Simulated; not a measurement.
# CsI (model cell, started as zinc blende): from the cell to its phonons, part 2 of 2

Wanted: phonon frequencies of CsI (model cell, started as zinc blende) and what follows from them.

DFT PBEsol, scalar-relativistic, plane waves, norm-conserving pseudopotentials.

So far. Step 3 (Relaxing to small forces for the phonons): The forces vanish by symmetry and the pressure is 0.000 GPa, within the tolerances set. The cell now holds 78.18 Å³/atom. Step 4 (Zone-centre response): Before it was imposed, the acoustic sum rule was missed by 7.8e-5 eV/Å² and the charge sum rule by 5.1e-4 e. Small misses are needed for a sound result but don't prove that mesh and cutoff are converged. The lowest optical mode is real, 65.9 cm⁻¹. The relaxed cell has a = 8.552 Å (conventional setting).

The structure was built from a prototype and need not be the compound's stable phase.

## 5. The dispersion

Stability and thermal properties need the whole zone. Linear response on a 2×2×2 q mesh gives force constants as far as a supercell of that size would, and the tensors from the zone-centre run are typed in so that the long-range dipole term is interpolated apart.

The input, input.yaml:

```yaml
crystal:
  lattice:
    - [0.0, 4.2759756431, 4.2759756431]
    - [4.2759756431, 0.0, 4.2759756431]
    - [4.2759756431, 4.2759756431, 0.0]
  atoms:
    - { symbol: Cs, position: [0.0, 0.0, 0.0] }
    - { symbol: I, position: [0.25, 0.25, 0.25] }
kpoints:
  mp_grid: { grid: [4, 4, 4] }
hamiltonian:
  xc: pbesol
  pseudopotentials: { kind: nc }
scf:
  occupations: { method: fixed }
output:
  eigenvalues: true
phonons:
  method: dfpt
  qmesh: [2, 2, 2]
  temperatures: { t_max: 1000, t_step: 50 }
  qpath:
    path:
      - [[0.0, 0.0, 0.0], [-0.5, -0.5, 0.0], [-0.375, -0.375, 0.25]]
      - [[-0.375, 0.0, 0.375], [0.0, 0.0, 0.0], [0.0, 0.0, 0.5], [-0.5, -0.25, 0.25], [-0.5, -0.5, 0.0]]
    npoints: 10
  non_analytic_term:
    high_frequency_dielectric_tensor: [[2.1994, 0.0, 0.0], [0.0, 2.1994, 0.0], [0.0, 0.0, 2.1994]]
    born_effective_charges:
      - { species: Cs, tensor: [[1.0971, 0.0, 0.0], [0.0, 1.0971, 0.0], [0.0, 0.0, 1.0971]] }
      - { species: I, tensor: [[-1.0971, 0.0, 0.0], [0.0, -1.0971, 0.0], [0.0, 0.0, -1.0971]] }
    source: "zone-centre run at this cell"
```

Command:

```bash
dft run input.yaml --threads 4 --pin off --max-ram 7168MiB --backend cpu --events-out ev --progress --plain --runs-dir out
```

Wall time 32 s (4 threads of Intel Xeon Platinum 8488C (Sapphire Rapids), shared host); peak memory 1.4 GiB; 1.7 min of CPU time.

This step gave:

```
sum-rule residual before enforcement                    : 4.78e-5 eV/Å²
lowest frequency on the path                            : 0 cm⁻¹
highest frequency on the path or at a solved wavevector : 83.6 cm⁻¹
mean frequency                                          : 45.3 cm⁻¹
Debye temperature (second moment)                       : 94 K
logarithmic mean frequency                              : 37 cm⁻¹
lowest mode on the q mesh (acoustic modes at Γ apart)   : 8.88 cm⁻¹
zero-point energy per atom                              : 8.42 meV
heat capacity at 300 K                                  : 24.82 J/(mol atoms K)
vibrational entropy at 300 K                            : 68.15 J/(mol atoms K)
```

Frequencies (cm⁻¹) solved at each irreducible wavevector; negative means imaginary. Frequencies by wavevector, by row:

```
q in reciprocal lattice units  star  mode 1  mode 2  mode 3  mode 4  mode 5  mode 6
                        0 0 0     1       0       0       0    65.9    65.9    65.9
                     0 0 -0.5     4     8.9     8.9    50.6    63.5    65.5    65.5
                  0 -0.5 -0.5     3    17.1    17.1    56.5    58.2    64.9    64.9
```

Interpolated from a 2×2×2 q mesh, with the LO-TO term (at Γ the limit along the path; where Γ stands inside the path, tables give the limit on arrival). Phonon branches along the path, in cm⁻¹:

```
    point  branch 1  branch 2  branch 3  branch 4  branch 5  branch 6
        Γ         0         0         0        66        66        84
  halfway        11        11        31        65        65        76
        X        17        17        56        58        65        65
  halfway        16        21        55        57        65        66
        U        15        28        50        56        65        67
jump to K        15        28        50        56        65        67
  halfway         8        20        31        66        66        73
        Γ         0         0         0        66        66        84
  halfway         6         6        31        66        66        76
        L         9         9        51        64        66        66
  halfway        14        24        47        60        66        67
        W        24        24        52        53        66        67
  halfway        21        21        54        56        66        66
        X        17        17        56        58        65        65
```

The phonon density of states has structure finer than the step of the table below, so its rows give means over 5 cm⁻¹, whole bins alone (the curve runs from 0.5 to 83.5 cm⁻¹). Peaks (cm⁻¹: height): 65.5: 1.23.

Tetrahedra on a 14×14×14 mesh, mean over bins of 1 cm-1. Interpolated from a 2×2×2 q mesh. Phonon density of states against wavenumber; means over each step:

```
wavenumber (cm⁻¹)  phonon density of states (1/cm⁻¹/cell)
                5                                  0.0243
               10                                   0.103
               15                                   0.120
               20                                  0.0793
               25                                  0.0735
               30                                  0.0283
               35                                  0.0208
               40                                  0.0338
               45                                  0.0695
               50                                  0.0429
               55                                  0.0225
               60                                  0.0630
               65                                   0.413
               70                                  0.0683
               75                                  0.0233
               80                                  0.0131
```

Phonopy on the run's constants, 11x11x11 mesh, Gaussian sigma 2.0 cm-1. Interpolated from a 2×2×2 q mesh. The partial phonon density of states by wavenumber; read off at these points; values in 1/cm⁻¹/cell:

```
wavenumber (cm⁻¹)       Cs        I
            -5.00   1.6e-5   1.6e-5
            -2.50   1.8e-4   1.8e-4
             0.00  0.00131  0.00126
             2.50  0.00514  0.00496
             5.00   0.0143   0.0139
             7.50   0.0311   0.0307
            10.00   0.0493   0.0491
            12.50   0.0596   0.0599
            13.10   0.0600   0.0604
            15.00   0.0564   0.0573
            17.50   0.0494   0.0506
            20.00   0.0400   0.0411
            22.50   0.0344   0.0356
            25.00   0.0347   0.0363
            27.50   0.0282   0.0298
            30.00   0.0163   0.0172
            32.50  0.00982   0.0102
            35.00   0.0103   0.0109
            37.50   0.0128   0.0137
            40.00   0.0164   0.0181
            42.50   0.0212   0.0244
            45.00   0.0289   0.0351
            46.80   0.0316   0.0401
            47.50   0.0306   0.0395
            50.00   0.0185   0.0260
            52.50   0.0101   0.0136
            55.00   0.0151   0.0124
            57.50   0.0268   0.0194
            60.00    0.036   0.0290
            62.50   0.0815   0.0760
            65.00    0.193    0.187
            66.00    0.212    0.205
            67.50    0.168    0.161
            70.00   0.0495   0.0463
            72.50   0.0170   0.0161
            75.00   0.0118   0.0115
            77.50  0.00930  0.00928
            80.00  0.00648  0.00658
            82.50  0.00324  0.00333
            85.00   7.5e-4   7.7e-4
            87.50   6.1e-5   6.6e-5
            90.00        0        0
```

Second derivatives of the energy by pair, one row for each kind of neighbour of each atom listed. Each entry sums the pair over the periodic images of the supercell that the q mesh stands for, and in a polar crystal it holds the long-range dipole part too. Force constants by pair, by row:

```
atom  neighbour  distance (Å)  third of the trace (eV/Å²)  along the pair's line (eV/Å²)
 Cs1     itself             0                       1.251                              –
 Cs1          I         3.703                     -0.2681                        -0.7277
 Cs1         Cs         6.047                      -0.033                        -0.1782
 Cs1          I         7.091                       0.009                          0.013
  I2     itself             0                       1.161                              –
  I2         Cs         3.703                     -0.2681                        -0.7277
  I2          I         6.047                     -0.0185                        -0.1347
  I2         Cs         7.091                       0.009                          0.013
```

Harmonic thermodynamic functions per atom, from the density of states. Interpolated from a 2×2×2 q mesh. Thermodynamic functions, by row:

```
T (K)  F_vib (meV/atom)  S (J/mol-atom/K)  C_V (J/mol-atom/K)
    0              8.42                 0                   0
   50              1.92             25.45               21.14
  100            -15.75             41.23               23.87
  200            -68.19             58.11               24.66
  300              -134             68.15               24.82
  400            -208.5             75.29               24.87
  500            -289.5             80.85               24.89
  600            -375.7             85.39               24.91
  700            -466.2             89.23               24.92
  800            -560.5             92.56               24.92
  900              -658             95.49               24.93
 1000            -758.3             98.12               24.93
```

Harmonic mean-square displacement, third of the trace. Interpolated from a 2×2×2 q mesh. Mean square displacements, by row:

```
T (K)  Cs1 U_eq (Å²)  I2 U_eq (Å²)
    0        0.00468       0.00493
  100        0.04992       0.05191
  300          0.149        0.1549
  600         0.2978        0.3096
```

Symmetry leaves 3 wavevectors to solve. The lowest mode among them, the acoustic zeros apart, lies at q = (0, 0, -0.5) and is real, 8.9 cm⁻¹.

## 6. Outcome

```json
{"space group after relaxation (within 0.01 Å)": "F-43m", "volume per atom": "78.2 Å³", "gap on the k-mesh": "3.84 eV", "highest optical mode at the zone centre (no LO-TO term)": "65.9 cm⁻¹", "top of the zone-centre spectrum with the field": "83.6 cm⁻¹", "lowest optical zone-centre mode": "65.9 cm⁻¹", "mean high-frequency dielectric constant": "2.20", "mean static dielectric constant": "3.54", "largest Born charge (third of the trace)": "1.10 e", "lowest mode on the q mesh (acoustic modes at Γ apart)": "8.9 cm⁻¹", "highest frequency on the path or at a solved wavevector": "83.6 cm⁻¹", "zero-point energy per atom": "8.42 meV", "heat capacity at 300 K": "24.8 J/(mol atoms K)", "vibrational entropy at 300 K": "68.1 J/(mol atoms K)", "Debye temperature (second moment)": "94 K", "imaginary modes on the 2×2×2 q mesh": "none"}
```

**Reading.** The structure is a minimum as far as tested: no mode is imaginary at the 3 irreducible wavevectors of the 2×2×2 mesh, and the softest away from the acoustic zeros lies at 9 cm⁻¹. Without the field, the optical modes at Γ form one degenerate level at 66 cm⁻¹. With the macroscopic field of the longitudinal modes the top of the zone-centre spectrum lies at 84 cm⁻¹, against 66 cm⁻¹ without it. Lattice motion raises the mean dielectric constant from 2.199 to 3.543. The strongest infrared line is at 66 cm⁻¹. Averaged over orientations, the strongest Raman line at 532 nm and 300 K is at 66 cm⁻¹, among the modes without the field; their longitudinal partners can be Raman active too. The program warns that the interpolation holds no quadrupole term, so branches close to Γ can be off in this crystal. Spin-orbit coupling is left out, which can matter for the heavy elements here. The starting cell was built on a prototype and not taken from a measurement, so the phase need not exist. These are harmonic frequencies at zero temperature: anharmonic shifts, linewidths and thermal expansion are left out.

[Logs are printed without paths, hosts, clocks, repeated set-up lines and the standing remarks that a program may print on its own settings, such as how far it seeks lower states.]

[Hosts, paths, dates, database ids (printed as entryN), source tags and the programs' standing remarks are cut or masked in the printed files.]
